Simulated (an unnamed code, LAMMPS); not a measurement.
# Liquid aqueous KCl at 298 K (187 atoms): from LDA to hybrid functionals, part 2 of 4

What does exact exchange change in liquid aqueous KCl at 298 K (187 atoms)?

unnamed code; Kohn-Sham DFT, PBE, PAW (set soft_2), plane waves.

The cell: 59 O, 118 H, 5 K and 5 Cl. The network of contacts between molecules at the start is that of the classical potential that made the cell. The functional has no dispersion term. Only the Γ point is sampled, in a cell whose shortest periodic width is 13 Å.

So far. Step 3 (Plane-wave single point): The r.m.s. force component of 0.55 eV/Å and the pressure of -1.2 GPa set the scale for the differences below.

### Step 4. Functional HSE06

HSE06 mixes in a quarter of exact exchange at short range, which counters self-interaction, at a higher cost.

This step: Kohn-Sham DFT, HSE06, PAW (set soft_2), plane waves (unnamed code).

input.yaml reads:

```yaml
crystal:
  lattice:
    - [12.67501, 0.0, 0.0]
    - [0.0, 12.67501, 0.0]
    - [0.0, 0.0, 12.67501]
  atoms:
    [... the 187 atom lines of step 3 ...]
kpoints:
  mp_grid: { grid: [1, 1, 1] }
hamiltonian:
  xc: hse06
scf:
  occupations: { method: fermi_dirac, width: 0.025 }
output:
  forces: true
  stress: true
  populations: true
  dos:
    method: { smearing: { sigma: 0.08 } }
    de: 0.1
    projected: { site_lists: { Cl: [Cl], H: [H], K: [K], O: [O] } }
  eigenvalues: true
```

Launch:

```bash
dft run input.yaml --threads 5 --pin off --max-ram 81920MiB --backend cuda --events-out ev --progress --plain --runs-dir out
```

The log of the run:

```text
Warning: output.stress: scf.convergence.dr2_threshold = 1e-7 eV (the SCF's general default) is looser than the 1.6e-9 eV advised for a printed stress (1e-10 eV for each atom of the cell: 187, of which 16 are counted). What an SCF threshold leaves in a stress goes as its square root, and in the free energy as the threshold itself, and one threshold admits the most on a small cell: [...]
Warning: output.stress: scf.exx.energy_threshold = 1e-6 eV is looser than the 1.6e-7 eV advised for a stress under a hybrid functional (1e-8 eV for each atom of the cell: 187, of which 16 are counted). Every SCF of the exchange loop can meet its threshold on dr2 while the loop round them stops early: [...]
[...]
GPU FFT provider: cuFFT
GPU libraries: cuBLAS 13.8.2, cuFFT 12.4.0, cuSOLVER 12.3.4
Crystal: 187 atoms, lattice volume = 2036.315 Å³
Basis set: ecut = 420 eV, 39607 PW (Γ), exchange–correlation on 180×180×180 points (8 copies of the dense FFT grid, shifted against one another)
Bands: 463, of which v1, the nominal top of the filled ones, is band 276 counted from 1 (275 counted from 0)
Symmetry: 1 space group operations
[...]
k-points: 1
[...]
GPU buffer pool allocated for 729000 grid points (all kernels)
[...]
SCF iter   1: F=—  HF=-48478.944481 eV  |F-HF|=—  |Δ(HF+E_count)|=         —  Δρ=2.85e-3  dr2=2.25e-1  ethr=1.77e-3  ⟨swp⟩=15.0  Hψ=2723  notcnv=0
[...]
SCF iter   4: F=-48478.821369 eV  HF=-48478.822733 eV  |F-HF|=1.36e-3  |Δ(HF+E_count)|=   5.78e-3  Δρ=2.89e-4  dr2=1.37e-3  ethr=1.29e-6  ⟨swp⟩=7.0  Hψ=859  notcnv=0  defer=10
SCF 1 stopped early in 4 iterations: F = -48478.821369 eV  dr2 = 1.37e-3
[...]
GPU FFT provider: cuFFT
GPU libraries: cuBLAS 13.8.2, cuFFT 12.4.0, cuSOLVER 12.3.4
[...]
GPU buffer pool allocated for 729000 grid points (all kernels)
[...]
Exchange kernel: α = 0.2500, screened, ω = 0.2079 Å⁻¹, Wigner–Seitz truncation, v(0) = 995.1601 eV·Å³, q-mesh 1×1×1, nearest image of the exchange supercell L = 12.68 Å, pair-density grid 64×64×64, without the augmentation charges, whose exchange is taken in its separable form (sized by the pseudopotential files, 90×90×90 at the most)
Frozen-core exchange: fock
SCF iter   1: F=—  HF=-48477.134943 eV  |F-HF|=—  |Δ(HF+E_count)|=         —  Δρ=5.32e-3  dr2=4.08e-1  ethr=2.48e-6  ⟨swp⟩=14.0  Hψ=2629  notcnv=0
[...]
SCF iter   5: F=—  HF=-48477.142730 eV  |F-HF|=—  |Δ(HF+E_count)|=   1.68e-3  Δρ=1.66e-4  dr2=4.47e-4  ethr=6.92e-8  ⟨swp⟩=8.0  Hψ=1112  notcnv=0  defer=8
SCF iter   6: F=-48477.142583 eV  HF=-48477.142603 eV  |F-HF|=2.07e-5  |Δ(HF+E_count)|=   1.26e-4  Δρ=4.25e-5  dr2=4.70e-5  ethr=6.92e-8  ⟨swp⟩=5.0  Hψ=968  notcnv=0
SCF 2 stopped early in 6 iterations: F = -48477.142583 eV  dr2 = 4.70e-5
  Residual-converged pass: ⟨swp⟩=4.0  Hψ=1145  notcnv=0  max |occ|·‖R‖ = 3.9e-6 eV (tolerance 6.7e-6 eV)  dr2=4.73e-5  dr2_onsite=1.13e-6  max |Δocc| = 0.0e0
[...]
hybrid outer 1: dexx = +1.592e-1 eV, tail = 2.31e-4 eV
GPU FFT provider: cuFFT
GPU libraries: cuBLAS 13.8.2, cuFFT 12.4.0, cuSOLVER 12.3.4
GPU buffer pool allocated for 729000 grid points (all kernels)
[...]
Frozen-core exchange: fock
SCF iter   1: F=—  HF=-48477.141189 eV  |F-HF|=—  |Δ(HF+E_count)|=         —  Δρ=2.58e-5  dr2=6.08e-6  ethr=2.09e-7  ⟨swp⟩=19.0  Hψ=1605  notcnv=0
[...]
SCF iter   5: F=-48477.141192 eV  HF=-48477.141192 eV  |F-HF|=5.09e-10  |Δ(HF+E_count)|=   1.37e-8  Δρ=4.24e-7  dr2=3.33e-9  ethr=8.04e-12  ⟨swp⟩=5.0  Hψ=1013  notcnv=0
SCF 3 converged in 5 iterations: F = -48477.141192 eV  dr2 = 3.33e-9
[...]
hybrid outer 2: dexx = +3.123e-6 eV, tail = 4.02e-8 eV, Δε = 2.33e-3 eV (about 3.30e-5 eV left of the loop's levels), ΔF = 3.02e-3 eV/Å (tail 2.08e-4)
hybrid SCF converged: 2 outer / 11 inner (+4 warm-up), last move |dexx| = 3.12e-6 eV, tail = 4.02e-8 eV
Stability not checked: this state was not tested for a lower state beside it, because the functional holds exact exchange (a hybrid, or Hartree-Fock), whose exchange loop this test does not read (fock_operator; see scf.lower_state_search)
Free energy (F): -48477.141192 eV
Frozen-core exchange: fock
[...]
Internal energy: -48477.141192 eV  (E = F + TS)
E sigma→0 (E₀):  -48477.141192 eV
Fermi energy:    -0.012916 eV
[...]
Σ components = -48477.141192   (vs F -48477.141192, Δ=-7.28e-12)
--- Forces (eV/Å), atoms counted from 1 ---
  atom   1  O      0.59025630     0.75208880     0.08551832
  atom   2  H      0.74288548    -1.13887301    -0.50119976
  atom   3  H     -0.96803379     0.63985622     0.44882846
  atom   4  O     -1.43089514     0.51673677     0.15221292
[...]
atom 187  Cl     0.46277957    -0.04878699    -0.24857441
  max |Σ_I F_I| component: 1.58e-4 eV/Å
--- Stress (GPa, compression-positive) ---
       -3.166162       0.416360      -0.481153
        0.416360      -3.466415       0.089170
       -0.481153       0.089170      -3.147259
  P = ⅓ Tr σ = -3.2599 GPa (-32.599 kbar)
--- Band table (eV) ---
[...]
--- Löwdin populations: 187 sites ---
  site symbol       q [e]
     0      O      6.6912
     1      H      0.6390
     2      H      0.6067
[...]
186     Cl      7.5653
  spilling = 0.009819 (of n_electrons = 552.000000)
```

Elapsed: 45 s, on 1 × NVIDIA H100 80GB HBM3 with 5 threads of AMD EPYC 7R13 (Zen 3), shared host; peak memory 5.2 GiB; 2.5 min of CPU time.

That memory is the host's; the program planned up to 6 GiB on the GPU.

The program notes that the exchange threshold is loose for the stress and the SCF threshold is loose for the stress.

Forces differ from the reference by 348 meV/Å r.m.s., 63 % of their size; the pressure by -2.0 GPa and the gap by +1.8 eV.

Numbers from this run:

```yaml
free_energy: -48477.1412 eV
free_energy_per_atom: -259.2360 eV/atom
scf_cycles: 15
pressure: -3.26 GPa
r_m_s_force_component: 0.8242 eV/Å
longest_force: 2.321 eV/Å
fermi_energy: -0.01292 eV
spacing_of_highest_filled_and_lowest_empty_level: 5.515 eV
spilling_of_the_projection: 0.009819
```

Length of the force by element and coordination:

| element | coordination | atoms | mean length of the force (eV/Å) | spread | least | most |
| --- | --- | --- | --- | --- | --- | --- |
| Cl | all | 5 | 0.432 | 0.132 | 0.267 | 0.636 |
| Cl | 0 | 2 | 0.451 | 0.184 | 0.267 | 0.636 |
| Cl | 1 | 3 | 0.419 | 0.0771 | 0.354 | 0.528 |
| H | all | 118 | 1.54 | 0.328 | 0.578 | 2.32 |
| K | all | 5 | 0.482 | 0.187 | 0.225 | 0.722 |
| K | 6 | 3 | 0.514 | 0.163 | 0.325 | 0.722 |
| K | 7 | 2 | 0.435 | 0.210 | 0.225 | 0.645 |
| O | all | 59 | 1.16 | 0.355 | 0.201 | 2.01 |
| O | 2 | 34 | 1.16 | 0.398 | 0.201 | 2.01 |
| O | 3 | 21 | 1.17 | 0.284 | 0.431 | 1.73 |
| O | 4 | 4 | 1.04 | 0.276 | 0.758 | 1.38 |

Löwdin charges by element and coordination (they lack the spilled electrons, 0.029 e an atom on average):

| element | coordination | atoms | mean charge (e) | spread | least | most |
| --- | --- | --- | --- | --- | --- | --- |
| Cl | all | 5 | -0.554 | 0.0209 | -0.586 | -0.523 |
| Cl | 0 | 2 | -0.538 | 0.0144 | -0.552 | -0.523 |
| Cl | 1 | 3 | -0.565 | 0.017 | -0.586 | -0.544 |
| H | all | 118 | 0.392 | 0.0149 | 0.352 | 0.438 |
| K | all | 5 | 0.851 | 0.0084 | 0.838 | 0.863 |
| K | 6 | 3 | 0.847 | 0.0071 | 0.838 | 0.855 |
| K | 7 | 2 | 0.857 | 0.0066 | 0.850 | 0.863 |
| O | all | 59 | -0.718 | 0.0312 | -0.791 | -0.652 |
| O | 2 | 34 | -0.704 | 0.0257 | -0.756 | -0.652 |
| O | 3 | 21 | -0.731 | 0.029 | -0.791 | -0.687 |
| O | 4 | 4 | -0.760 | 0.0085 | -0.768 | -0.748 |

Density of states as counts of states in windows of 1 eV (from the Fermi level), total and the larger projections:

| from (eV) | to (eV) | total | O p | H s | Cl p |
| --- | --- | --- | --- | --- | --- |
| -10 | -9 | 59.7 | 41.1 | 17.1 | 0.3 |
| -9 | -8 | 10.3 | 7.1 | 2.9 | 0.1 |
| -8 | -7 | 22.9 | 17.8 | 2.4 | 0.3 |
| -7 | -6 | 39.5 | 31.7 | 3.1 | 0.7 |
| -6 | -5 | 48.9 | 41.0 | 2.4 | 1.1 |
| -5 | -4 | 66.9 | 61.4 | 0.6 | 3.2 |
| -4 | -3 | 81.5 | 58.1 | 0.4 | 21.9 |
| -3 | -2 | 6.2 | 5.8 | 0.0 | 0.3 |
| -2 | 2 | 0.0 | 0.0 | 0.0 | 0.0 |
| 2 | 3 | 2.0 | 0.1 | 1.0 | 0.0 |
| 3 | 4 | 2.1 | 0.2 | 1.2 | 0.0 |
| 4 | 5 | 14.3 | 1.1 | 7.5 | 0.1 |

The curve was stored every 0.10 eV, coarse against its broadening of 0.08 eV, so these counts are rough.

Between -26 and -10 eV lie 206 more states.

The levels nearest the highest filled one (over half full), pooled over k-points and spins:

| level less the highest filled one (eV) | occupation |
| --- | --- |
| -0.407 | 2 |
| -0.384 | 2 |
| -0.367 | 2 |
| -0.193 | 2 |
| -0.165 | 2 |
| 0 | 2 |
| 5.51 | 0 |
| 6.35 | 0 |
| 6.82 | 0 |
| 6.85 | 0 |
| 7.07 | 0 |
| 7.17 | 0 |

### Step 5. Functional r2SCAN (500 eV)

The meta-GGA r2SCAN uses the kinetic energy density as well as the density and its gradient. Besides, the cutoff goes from 420 to 500 eV.

This step: Kohn-Sham DFT, r2SCAN, PAW (set soft_2), plane waves (unnamed code).

Changes to input.yaml since step 4:

```diff
@@ -10,3 +10,3 @@
 hamiltonian:
-  xc: hse06
+  xc: r2scan
 scf:
```

The log of the run:

```text
[...]
GPU FFT provider: cuFFT
GPU libraries: cuBLAS 13.8.2, cuFFT 12.4.0, cuSOLVER 12.3.4
Crystal: 187 atoms, lattice volume = 2036.315 Å³
Basis set: ecut = 500 eV, 51867 PW (Γ), exchange–correlation on 384×384×384 points (64 copies of the dense FFT grid, shifted against one another)
Bands: 463, of which v1, the nominal top of the filled ones, is band 276 counted from 1 (275 counted from 0)
Symmetry: 1 space group operations
[...]
k-points: 1
[...]
GPU buffer pool allocated for 884736 grid points (all kernels)
[...]
SCF iter   1: F=—  HF=-48597.320735 eV  |F-HF|=—  |Δ(HF+E_count)|=         —  Δρ=5.52e-3  dr2=6.35e-1  dr2_τ=7.65e0  ethr=1.77e-3  ⟨swp⟩=6.0  Hψ=2161  notcnv=0  defer=108
[...]
SCF iter   8: F=—  HF=-48594.668395 eV  |F-HF|=—  |Δ(HF+E_count)|=   3.20e-6  Δρ=5.14e-6  dr2=4.34e-7  dr2_τ=5.76e-8  ethr=3.24e-10  ⟨swp⟩=2.0  Hψ=548  notcnv=0  defer=183
SCF iter   9: F=-48594.668395 eV  HF=-48594.668395 eV  |F-HF|=6.21e-8  |Δ(HF+E_count)|=   2.27e-7  Δρ=1.65e-6  dr2=5.00e-8  dr2_τ=6.26e-9  ethr=1.81e-11  ⟨swp⟩=16.0  Hψ=3462  notcnv=0
SCF 1 converged in 9 iterations: F = -48594.668395 eV  dr2 = 5.00e-8
[...]
SCF converged after 9 iterations
Free energy (F): -48594.668395 eV
[...]
Internal energy: -48594.668395 eV  (E = F + TS)
E sigma→0 (E₀):  -48594.668395 eV
Fermi energy:    0.302682 eV
[...]
Σ components = -48594.668395   (vs F -48594.668395, Δ=0.00e0)
--- Forces (eV/Å), atoms counted from 1 ---
  atom   1  O      0.45878724     0.62539797     0.00849230
  atom   2  H      0.71744373    -1.01097364    -0.43738332
  atom   3  H     -0.82996298     0.60183436     0.47131163
  atom   4  O     -1.27810231     0.41457896     0.20358034
[...]
atom 187  Cl     0.44446105    -0.03740124    -0.26275322
  max |Σ_I F_I| component: 7.05e-5 eV/Å
--- Stress (GPa, compression-positive) ---
       -3.246992       0.412831      -0.447227
        0.412832      -3.511994       0.109580
       -0.447228       0.109581      -3.222435
  P = ⅓ Tr σ = -3.3271 GPa (-33.271 kbar)
--- Band table (eV) ---
[...]
--- Löwdin populations: 187 sites ---
  site symbol       q [e]
     0      O      6.6877
     1      H      0.6411
     2      H      0.6091
[...]
186     Cl      7.5506
  spilling = 0.009713 (of n_electrons = 552.000000)
```

The job ended after 7.2 s (1 × NVIDIA H100 80GB HBM3 with 5 threads; peak memory 1.7 GiB).

That memory is the host's; the program planned up to 6.3 GiB on the GPU.

Forces differ from the reference by 259 meV/Å r.m.s., 47 % of their size; the pressure by -2.1 GPa and the gap by +0.58 eV.

### Step 6. Functional LDA

LDA has no gradient correction and tends to overbind.

This step: Kohn-Sham DFT, LDA, PAW (set soft_2), plane waves (unnamed code).

Changes to input.yaml since step 5:

```diff
@@ -10,3 +10,3 @@
 hamiltonian:
-  xc: r2scan
+  xc: lda
 scf:
```

The log of the run:

```text
[...]
GPU FFT provider: cuFFT
GPU libraries: cuBLAS 13.8.2, cuFFT 12.4.0, cuSOLVER 12.3.4
Crystal: 187 atoms, lattice volume = 2036.315 Å³
Basis set: ecut = 420 eV, 39607 PW (Γ)
Bands: 463, of which v1, the nominal top of the filled ones, is band 276 counted from 1 (275 counted from 0)
Symmetry: 1 space group operations
[...]
k-points: 1
[...]
GPU buffer pool allocated for 729000 grid points (all kernels)
[...]
SCF iter   1: F=—  HF=-47343.269135 eV  |F-HF|=—  |Δ(HF+E_count)|=         —  Δρ=7.76e-3  dr2=9.99e-1  ethr=1.77e-3  ⟨swp⟩=6.0  Hψ=2132  notcnv=0  defer=101
[...]
SCF iter   9: F=—  HF=-47342.924469 eV  |F-HF|=—  |Δ(HF+E_count)|=   1.48e-7  Δρ=2.86e-6  dr2=1.50e-7  ethr=1.61e-10  ⟨swp⟩=2.0  Hψ=547  notcnv=0  defer=183
SCF iter  10: F=-47342.924469 eV  HF=-47342.924469 eV  |F-HF|=1.67e-8  |Δ(HF+E_count)|=   4.30e-8  Δρ=6.15e-7  dr2=1.21e-8  ethr=1.81e-11  ⟨swp⟩=17.0  Hψ=2968  notcnv=0
SCF 1 converged in 10 iterations: F = -47342.924469 eV  dr2 = 1.21e-8
[...]
SCF converged after 10 iterations
Free energy (F): -47342.924469 eV
[...]
Internal energy: -47342.924469 eV  (E = F + TS)
E sigma→0 (E₀):  -47342.924469 eV
Fermi energy:    0.059390 eV
[...]
Σ components = -47342.924469   (vs F -47342.924469, Δ=0.00e0)
--- Forces (eV/Å), atoms counted from 1 ---
  atom   1  O     -0.09667900     0.31298281    -0.33281581
  atom   2  H      0.56397080    -0.35680440    -0.13355185
  atom   3  H     -0.06884433     0.30108005     0.50057761
  atom   4  O     -0.69189961    -0.01717848     0.47901536
[...]
atom 187  Cl     0.51915474    -0.07622123    -0.19024138
  max |Σ_I F_I| component: 8.97e-5 eV/Å
--- Stress (GPa, compression-positive) ---
       -3.096913       0.383104      -0.327885
        0.383104      -3.228668       0.060720
       -0.327885       0.060720      -3.056582
  P = ⅓ Tr σ = -3.1274 GPa (-31.274 kbar)
--- Band table (eV) ---
[...]
--- Löwdin populations: 187 sites ---
  site symbol       q [e]
     0      O      6.6703
     1      H      0.6485
     2      H      0.6185
[...]
186     Cl      7.5089
  spilling = 0.009670 (of n_electrons = 552.000000)
```

Elapsed: 4.5 s, on 1 × NVIDIA H100 80GB HBM3 with 5 threads; peak memory 1.3 GiB; 6.4 s of CPU time.

That memory is the host's; the program planned up to 5.3 GiB on the GPU.

Forces differ from the reference by 170 meV/Å r.m.s., 31 % of their size; the pressure by -1.9 GPa and the gap by -0.27 eV.

### Step 7. Functional PBE0

PBE0 mixes in a quarter of exact exchange at all ranges.

This step: Kohn-Sham DFT, PBE0, PAW (set soft_2), plane waves (unnamed code).

Changes to input.yaml since step 6:

```diff
@@ -10,3 +10,3 @@
 hamiltonian:
-  xc: lda
+  xc: pbe0
 scf:
```

The log of the run:

```text
[...]
GPU FFT provider: cuFFT
GPU libraries: cuBLAS 13.8.2, cuFFT 12.4.0, cuSOLVER 12.3.4
Crystal: 187 atoms, lattice volume = 2036.315 Å³
Basis set: ecut = 420 eV, 39607 PW (Γ), exchange–correlation on 180×180×180 points (8 copies of the dense FFT grid, shifted against one another)
Bands: 463, of which v1, the nominal top of the filled ones, is band 276 counted from 1 (275 counted from 0)
Symmetry: 1 space group operations
[...]
k-points: 1
[...]
GPU buffer pool allocated for 729000 grid points (all kernels)
[...]
SCF iter   1: F=—  HF=-48478.937908 eV  |F-HF|=—  |Δ(HF+E_count)|=         —  Δρ=2.85e-3  dr2=2.25e-1  ethr=1.77e-3  ⟨swp⟩=15.0  Hψ=2723  notcnv=0
[...]
SCF iter   4: F=-48478.814823 eV  HF=-48478.816187 eV  |F-HF|=1.36e-3  |Δ(HF+E_count)|=   5.78e-3  Δρ=2.89e-4  dr2=1.37e-3  ethr=1.29e-6  ⟨swp⟩=7.0  Hψ=859  notcnv=0  defer=10
SCF 1 stopped early in 4 iterations: F = -48478.814823 eV  dr2 = 1.37e-3
[...]
GPU FFT provider: cuFFT
GPU libraries: cuBLAS 13.8.2, cuFFT 12.4.0, cuSOLVER 12.3.4
[...]
GPU buffer pool allocated for 729000 grid points (all kernels)
[...]
Exchange kernel: α = 0.2500, full range, Wigner–Seitz truncation, v(0) = 5506.0417 eV·Å³, q-mesh 1×1×1, nearest image of the exchange supercell L = 12.68 Å, pair-density grid 64×64×64, without the augmentation charges, whose exchange is taken in its separable form (sized by the pseudopotential files, 90×90×90 at the most)
Frozen-core exchange: fock
SCF iter   1: F=—  HF=-48484.870890 eV  |F-HF|=—  |Δ(HF+E_count)|=         —  Δρ=5.11e-3  dr2=3.80e-1  ethr=2.48e-6  ⟨swp⟩=14.0  Hψ=2626  notcnv=0
[...]
SCF iter   5: F=—  HF=-48484.952067 eV  |F-HF|=—  |Δ(HF+E_count)|=   3.42e-3  Δρ=1.90e-4  dr2=6.29e-4  ethr=5.12e-8  ⟨swp⟩=9.0  Hψ=1239  notcnv=0
SCF iter   6: F=-48484.951865 eV  HF=-48484.951888 eV  |F-HF|=2.28e-5  |Δ(HF+E_count)|=   1.79e-4  Δρ=4.86e-5  dr2=3.87e-5  ethr=5.12e-8  ⟨swp⟩=4.0  Hψ=987  notcnv=0
SCF 2 stopped early in 6 iterations: F = -48484.951865 eV  dr2 = 3.87e-5
[...]
hybrid outer 1: dexx = +2.146e-1 eV, tail = 2.78e-4 eV
GPU FFT provider: cuFFT
GPU libraries: cuBLAS 13.8.2, cuFFT 12.4.0, cuSOLVER 12.3.4
GPU buffer pool allocated for 729000 grid points (all kernels)
[...]
Frozen-core exchange: fock
SCF iter   1: F=—  HF=-48484.950828 eV  |F-HF|=—  |Δ(HF+E_count)|=         —  Δρ=3.15e-5  dr2=7.42e-6  ethr=2.51e-7  ⟨swp⟩=20.0  Hψ=1517  notcnv=0
[...]
SCF iter   5: F=—  HF=-48484.950833 eV  |F-HF|=—  |Δ(HF+E_count)|=   7.14e-9  Δρ=1.31e-6  dr2=3.06e-8  ethr=1.09e-11  ⟨swp⟩=9.0  Hψ=1109  notcnv=0  defer=9
SCF iter   6: F=-48484.950833 eV  HF=-48484.950833 eV  |F-HF|=1.30e-9  |Δ(HF+E_count)|=   8.69e-9  Δρ=3.20e-7  dr2=1.90e-9  ethr=4.96e-12  ⟨swp⟩=7.0  Hψ=816  notcnv=0  defer=3
SCF 3 converged in 6 iterations: F = -48484.950833 eV  dr2 = 1.90e-9
[...]
Free energy (F): -48484.950834 eV
Frozen-core exchange: fock
[...]
Internal energy: -48484.950834 eV  (E = F + TS)
E sigma→0 (E₀):  -48484.950834 eV
Fermi energy:    -0.038121 eV
[...]
Σ components = -48484.950834   (vs F -48484.950834, Δ=0.00e0)
--- Forces (eV/Å), atoms counted from 1 ---
  atom   1  O      0.59310418     0.75715257     0.08954851
  atom   2  H      0.74141239    -1.14264657    -0.50371050
  atom   3  H     -0.96749151     0.63834532     0.44818462
  atom   4  O     -1.43331586     0.52161705     0.15168327
[...]
atom 187  Cl     0.46595205    -0.04946443    -0.24970151
  max |Σ_I F_I| component: 1.40e-4 eV/Å
--- Stress (GPa, compression-positive) ---
       -3.188637       0.416384      -0.481327
        0.416384      -3.488258       0.088508
       -0.481327       0.088508      -3.168905
  P = ⅓ Tr σ = -3.2819 GPa (-32.819 kbar)
--- Band table (eV) ---
[...]
--- Löwdin populations: 187 sites ---
  site symbol       q [e]
     0      O      6.6913
     1      H      0.6389
     2      H      0.6067
[...]
186     Cl      7.5663
  spilling = 0.009811 (of n_electrons = 552.000000)
```

The job ended after 52 s (1 × NVIDIA H100 80GB HBM3 with 5 threads; peak memory 5.2 GiB; 2.5 min of CPU time).

That memory is the host's; the program planned up to 6 GiB on the GPU.

Forces differ from the reference by 349 meV/Å r.m.s., 64 % of their size; the pressure by -2.0 GPa and the gap by +2.6 eV.

(Part 2 of 4 ends here.)

[Logs are printed without paths, hosts, clocks, repeated set-up lines and the standing remarks that a program may print on its own settings, such as how far it seeks lower states.]

[Hosts, paths, dates, database ids (printed as entryN), source tags and the programs' standing remarks are cut or masked in the printed files.]
